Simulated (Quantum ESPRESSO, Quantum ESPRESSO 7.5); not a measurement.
## SrTiO3 (cubic perovskite type): gap and tunnelling decay against the lattice constant

Wanted: energy, gap and decay constants of SrTiO3 (cubic perovskite type) over a range of lattice constants.

Calculated with Quantum ESPRESSO 7.5; plane-wave DFT, PBE, GBRV ultrasoft pseudopotentials.

## 1. The structure

The structure is cubic, space group Pm-3m (No. 221). Conventional cell: a = 3.780 Å, b = 3.780 Å, c = 3.780 Å, α = 90.00°, β = 90.00°, γ = 90.00°. Sr has 12 O at 2.67 Å nearest. Nearest to O lie 2 Ti at 1.89 Å and 4 Sr at 2.67 Å. Ti has 6 O at 1.89 Å nearest. Farther neighbours and most contacts between anions are not listed.

As a file:

```cif
data_structure
_symmetry_space_group_name_H-M 'P 1'
_symmetry_Int_Tables_number 1
_cell_length_a 3.7800
_cell_length_b 3.7800
_cell_length_c 3.7800
_cell_angle_alpha 90.000
_cell_angle_beta 90.000
_cell_angle_gamma 90.000
_cell_volume 54.01
loop_
_atom_site_label
_atom_site_type_symbol
_atom_site_fract_x
_atom_site_fract_y
_atom_site_fract_z
_atom_site_occupancy
Sr1 Sr 0.00000 0.00000 0.00000 1
O2 O 0.50000 0.50000 0.00000 1
Ti3 Ti 0.50000 0.50000 0.50000 1
O4 O 0.50000 0.00000 0.50000 1
O5 O 0.00000 0.50000 0.50000 1
```

## 2. Self-consistent run, a = 3.78 Å

pwcond needs a cell whose third axis lies along the current and stands perpendicular to the other two.

Contents of a0.scf.in:

```
&control
  prefix = 'a0.scf'
  outdir = './out'
  pseudo_dir = './pseudo'
  calculation = 'scf'
  tprnfor = .true.
/
&system
  ibrav = 0
  nat = 5
  ntyp = 3
  ecutwfc = 40
  ecutrho = 200
  occupations = 'fixed'
  nbnd = 24
/
&electrons
  conv_thr = 1e-09
  mixing_beta = 0.6
  electron_maxstep = 120
/
ATOMIC_SPECIES
  Sr  87.6200  sr_pbe_v1.uspp.F.UPF
  O   15.9990  o_pbe_v1.2.uspp.F.UPF
  Ti  47.8670  ti_pbe_v1.4.uspp.F.UPF
CELL_PARAMETERS angstrom
  3.78000000000000 0.00000000000000 0.00000000000000
  0.00000000000000 3.78000000000000 0.00000000000000
  0.00000000000000 0.00000000000000 3.78000000000000
ATOMIC_POSITIONS crystal
  Sr  0.000000000000 0.000000000000 0.000000000000
  O   0.500000000000 0.500000000000 0.000000000000
  Ti  0.500000000000 0.500000000000 0.500000000000
  O   0.500000000000 0.000000000000 0.500000000000
  O   0.000000000000 0.500000000000 0.500000000000
K_POINTS automatic
  6 6 6 0 0 0
```

The run is started by

```console
> OMP_NUM_THREADS=1 mpirun -n 2 pw.x -nk 2 -in a0.scf.in > a0.scf.out
```

Log:

```text
Program PWSCF v.7.5 starts
[citation notice left out]

     Parallel version (MPI & OpenMP), running on       2 processor cores
     Number of MPI processes:                 2
     Threads/MPI process:                     1

     MPI processes distributed on     1 nodes
[...]
Current dimensions of program PWSCF are:
     Max number of different atomic species (ntypx) = 10
     Max number of k-points (npk) =  40000
     Max angular momentum in pseudopotentials (lmaxx) =  4
     Message from routine setup:
     using ibrav=0 with symmetry is DISCOURAGED, use correct ibrav instead

     K-points division:     npool     =       2
     Subspace diagonalization in iterative solution of the eigenvalue problem:
     a serial algorithm will be used

     G-vector sticks info
     --------------------
     sticks:   dense  smooth     PW     G-vecs:    dense   smooth      PW
     Sum         805     657    197                17365    12533    2109

     Using Slab Decomposition

     bravais-lattice index     =            0
     lattice parameter (alat)  =       7.1432  a.u.
     unit-cell volume          =     364.4786 (a.u.)^3
     number of atoms/cell      =            5
     number of atomic types    =            3
     number of electrons       =        40.00
     number of Kohn-Sham states=           24
     kinetic-energy cutoff     =      40.0000  Ry
     charge density cutoff     =     200.0000  Ry
     scf convergence threshold =      1.0E-09
     mixing beta               =       0.6000
     number of iterations used =            8  plain     mixing
     Exchange-correlation=  SLA  PW   PBX  PBC
                           (   1   4   3   4   0   0   0)

     celldm(1)=   7.143165  celldm(2)=   0.000000  celldm(3)=   0.000000
     celldm(4)=   0.000000  celldm(5)=   0.000000  celldm(6)=   0.000000

     crystal axes: (cart. coord. in units of alat)
               a(1) = (   1.000000   0.000000   0.000000 )
               a(2) = (   0.000000   1.000000   0.000000 )
               a(3) = (   0.000000   0.000000   1.000000 )

     reciprocal axes: (cart. coord. in units 2 pi/alat)
               b(1) = (  1.000000  0.000000  0.000000 )
               b(2) = (  0.000000  1.000000  0.000000 )
               b(3) = (  0.000000  0.000000  1.000000 )

     PseudoPot. # 1 for Sr read from file:
     ./pseudo/sr_pbe_v1.uspp.F.UPF
     Pseudo is Ultrasoft + core correction, Zval = 10.0
     Generated by new atomic code, or converted to UPF format
     Using radial grid of  883 points,  6 beta functions with:
                l(1) =   0
                l(2) =   0
                l(3) =   1
                l(4) =   1
                l(5) =   2
                l(6) =   2
     Q(r) pseudized with  6 coefficients,  rinner =    1.400   1.400   1.400
                                                       1.400   1.400

     PseudoPot. # 2 for O  read from file:
     ./pseudo/o_pbe_v1.2.uspp.F.UPF
     Pseudo is Ultrasoft + core correction, Zval =  6.0
     Generated by new atomic code, or converted to UPF format
     Using radial grid of  737 points,  5 beta functions with:
                l(1) =   0
                l(2) =   0
                l(3) =   1
                l(4) =   1
                l(5) =   2
     Q(r) pseudized with  8 coefficients,  rinner =    0.900   0.900   0.900
                                                       0.900   0.900

     PseudoPot. # 3 for Ti read from file:
     ./pseudo/ti_pbe_v1.4.uspp.F.UPF
     Pseudo is Ultrasoft + core correction, Zval = 12.0
     Generated by new atomic code, or converted to UPF format
     Using radial grid of  851 points,  6 beta functions with:
                l(1) =   0
                l(2) =   0
                l(3) =   1
                l(4) =   1
                l(5) =   2
                l(6) =   2
     Q(r) pseudized with  6 coefficients,  rinner =    1.000   1.000   1.000
                                                       1.000   1.000

     atomic species   valence    mass     pseudopotential
     Sr               10.00    87.62000     Sr( 1.00)
     O                 6.00    15.99900     O ( 1.00)
     Ti               12.00    47.86700     Ti( 1.00)

     48 Sym. Ops., with inversion, found

   Cartesian axes

     site n.     atom                  positions (alat units)
         1        Sr     tau(   1) = (   0.0000000   0.0000000   0.0000000  )
         2        O      tau(   2) = (   0.5000000   0.5000000   0.0000000  )
         3        Ti     tau(   3) = (   0.5000000   0.5000000   0.5000000  )
         4        O      tau(   4) = (   0.5000000   0.0000000   0.5000000  )
         5        O      tau(   5) = (   0.0000000   0.5000000   0.5000000  )

     number of k points=    20
                       cart. coord. in units 2pi/alat
        k(    1) = (   0.0000000   0.0000000   0.0000000), wk =   0.0092593
        k(    2) = (   0.0000000   0.0000000   0.1666667), wk =   0.0555556
        k(    3) = (   0.0000000   0.0000000   0.3333333), wk =   0.0555556
        k(    4) = (   0.0000000   0.0000000  -0.5000000), wk =   0.0277778
        k(    5) = (   0.0000000   0.1666667   0.1666667), wk =   0.1111111
        k(    6) = (   0.0000000   0.1666667   0.3333333), wk =   0.2222222
        k(    7) = (   0.0000000   0.1666667  -0.5000000), wk =   0.1111111
        k(    8) = (   0.0000000   0.3333333   0.3333333), wk =   0.1111111
        k(    9) = (   0.0000000   0.3333333  -0.5000000), wk =   0.1111111
        k(   10) = (   0.0000000  -0.5000000  -0.5000000), wk =   0.0277778
[...]
k(   20) = (  -0.5000000  -0.5000000  -0.5000000), wk =   0.0092593

     Dense  grid:    17365 G-vectors     FFT dimensions: (  36,  36,  36)

     Smooth grid:    12533 G-vectors     FFT dimensions: (  30,  30,  30)

     Estimated max dynamical RAM per process >      48.62 MB

     Estimated total dynamical RAM >      93.00 MB

     Check: negative core charge=   -0.000006

     Initial potential from superposition of free atoms

     starting charge      38.9663, renormalised to      40.0000

     negative rho (up, down):  6.475E-02 0.000E+00
     Starting wfcs are   35 randomized atomic wfcs

     total cpu time spent up to now is        1.0 secs

     per-process dynamical memory:    46.3 Mb

     Self-consistent Calculation

     iteration #  1     ecut=    40.00 Ry     beta= 0.60
     Davidson diagonalization with overlap
     ethr =  1.00E-02,  avg # of iterations =  1.9

     negative rho (up, down):  6.383E-02 0.000E+00

     total cpu time spent up to now is        1.3 secs

     total energy              =    -286.56698358 Ry
     estimated scf accuracy    <       0.95294040 Ry

     iteration #  2     ecut=    40.00 Ry     beta= 0.60
[...]
negative rho (up, down):  6.410E-02 0.000E+00

[...]
total energy              =    -286.35490985 Ry
     estimated scf accuracy    <       2.90548729 Ry

     iteration #  3     ecut=    40.00 Ry     beta= 0.60
[...]
negative rho (up, down):  6.527E-02 0.000E+00

[...]
total energy              =    -286.96573058 Ry
     estimated scf accuracy    <       0.14996956 Ry

     iteration #  4     ecut=    40.00 Ry     beta= 0.60
[...]
negative rho (up, down):  6.606E-02 0.000E+00

[...]
total energy              =    -286.96669732 Ry
     estimated scf accuracy    <       0.02910282 Ry

     iteration #  5     ecut=    40.00 Ry     beta= 0.60
[...]
negative rho (up, down):  6.612E-02 0.000E+00

[...]
total energy              =    -286.97364095 Ry
     estimated scf accuracy    <       0.00086570 Ry

     iteration #  6     ecut=    40.00 Ry     beta= 0.60
[...]
negative rho (up, down):  6.607E-02 0.000E+00

[...]
total energy              =    -286.97373430 Ry
     estimated scf accuracy    <       0.00007326 Ry

     iteration #  7     ecut=    40.00 Ry     beta= 0.60
[...]
negative rho (up, down):  6.606E-02 0.000E+00

[...]
total energy              =    -286.97375853 Ry
     estimated scf accuracy    <       0.00001223 Ry

     iteration #  8     ecut=    40.00 Ry     beta= 0.60
[...]
negative rho (up, down):  6.606E-02 0.000E+00

[...]
total energy              =    -286.97376112 Ry
     estimated scf accuracy    <       0.00000018 Ry

     iteration #  9     ecut=    40.00 Ry     beta= 0.60
[...]
negative rho (up, down):  6.606E-02 0.000E+00

[...]
total energy              =    -286.97376119 Ry
     estimated scf accuracy    <       0.00000013 Ry

     iteration # 10     ecut=    40.00 Ry     beta= 0.60
[...]
negative rho (up, down):  6.606E-02 0.000E+00

[...]
total energy              =    -286.97376119 Ry
     estimated scf accuracy    <       0.00000002 Ry

     iteration # 11     ecut=    40.00 Ry     beta= 0.60
[...]
negative rho (up, down):  6.606E-02 0.000E+00

[...]
End of self-consistent calculation

          k = 0.0000 0.0000 0.0000 (  1551 PWs)   bands (ev):

   -44.4790 -20.9262 -20.8291 -20.8291 -20.8291  -6.2291  -5.1788  -5.1788
    -2.9580  -2.9580  -2.9580   8.6469   8.6469   8.6469  10.1584  10.1584
    10.1584  11.2353  11.2353  11.2353  13.5734  13.5734  13.5734  16.5509

          k = 0.0000 0.0000 0.1667 (  1571 PWs)   bands (ev):

   -44.4786 -20.9786 -20.8278 -20.8278 -20.7942  -6.2618  -5.1656  -5.1389
    -2.9408  -2.9408  -2.7434   8.2462   8.6008   8.6008   9.7838   9.7838
     9.8872  10.3906  11.0709  11.0709  13.6250  14.2427  14.2427  16.6055

          k = 0.0000 0.0000 0.3333 (  1534 PWs)   bands (ev):

   -44.4777 -21.0539 -20.8251 -20.8251 -20.7530  -6.4396  -5.1388  -4.8479
    -2.9060  -2.9060  -2.3818   7.3658   8.5136   8.5136   9.1775   9.1775
     9.2600   9.4195  10.8871  10.8871  13.7332  15.3416  15.3416  16.6357

          k = 0.0000 0.0000-0.5000 (  1542 PWs)   bands (ev):

   -44.4773 -21.0867 -20.8237 -20.8237 -20.7369  -6.5487  -5.1254  -4.6401
    -2.8884  -2.8884  -2.2247   6.8857   8.4799   8.4799   8.8519   8.9128
     8.9128   9.2127  10.8201  10.8201  13.7899  15.8475  15.8475  16.6427

          k = 0.0000 0.1667 0.1667 (  1548 PWs)   bands (ev):

   -44.4782 -20.9910 -20.8558 -20.8264 -20.7709  -6.2227  -5.1872  -5.1123
    -2.9224  -2.8384  -2.6699   7.9773   8.4202   8.5561   9.0635   9.5018
    10.1672  10.1748  10.6483  10.8317  14.1974  14.3509  14.5725  17.0237

          k = 0.0000 0.1667 0.3333 (  1551 PWs)   bands (ev):

   -44.4773 -21.0347 -20.8597 -20.8238 -20.7569  -6.2868  -5.1193  -4.9491
    -2.8852  -2.7799  -2.4264   7.2955   7.9565   8.4134   8.4699   8.9876
     9.4764  10.1734  10.4598  10.5714  14.3395  15.3562  15.4049  17.1715

[...]
highest occupied, lowest unoccupied level (ev):    11.5079   13.5734

!    total energy              =    -286.97376120 Ry
     estimated scf accuracy    <          1.5E-10 Ry

     The total energy is the sum of the following terms:
     one-electron contribution =     -66.82627959 Ry
     hartree contribution      =      58.21999514 Ry
     xc contribution           =     -58.83334052 Ry
     ewald contribution        =    -219.53413623 Ry

     convergence has been achieved in  11 iterations

     negative rho (up, down):  6.606E-02 0.000E+00

     Forces acting on atoms (cartesian axes, Ry/au):

     atom    1 type  1   force =     0.00000000    0.00000000    0.00000000
     atom    2 type  2   force =     0.00000000    0.00000000    0.00000000
     atom    3 type  3   force =     0.00000000    0.00000000    0.00000000
     atom    4 type  2   force =     0.00000000    0.00000000    0.00000000
     atom    5 type  2   force =     0.00000000    0.00000000    0.00000000

     Total force =     0.000000     Total SCF correction =     0.000000

[...]
=------------------------------------------------------------------------------=
   JOB DONE.
=------------------------------------------------------------------------------=
```

The job ended after 5.3 s (2 MPI ranks of Intel Xeon 6975P-C (Granite Rapids), shared host; peak memory 0.2 GiB; 10 s of CPU time).

Numbers from this step:

* free energy: -3904.4769 eV
* valence top, on the run's zero: 11.51 eV
* conduction bottom, on the run's zero: 13.57 eV
* gap by band count: 2.066 eV

[end of part 1 of 4]

[Logs are printed without paths, hosts, clocks, repeated set-up lines and the standing remarks that a program may print on its own settings, such as how far it seeks lower states.]

[Hosts, paths, dates, database ids (printed as entryN), source tags and the programs' standing remarks are cut or masked in the printed files.]

[Maps of the electrostatic potential energy from the unnamed code leave out the sawtooth potential of an applied field or a dipole correction, so their vacuum need not be flat; planar profiles and work functions include it.]
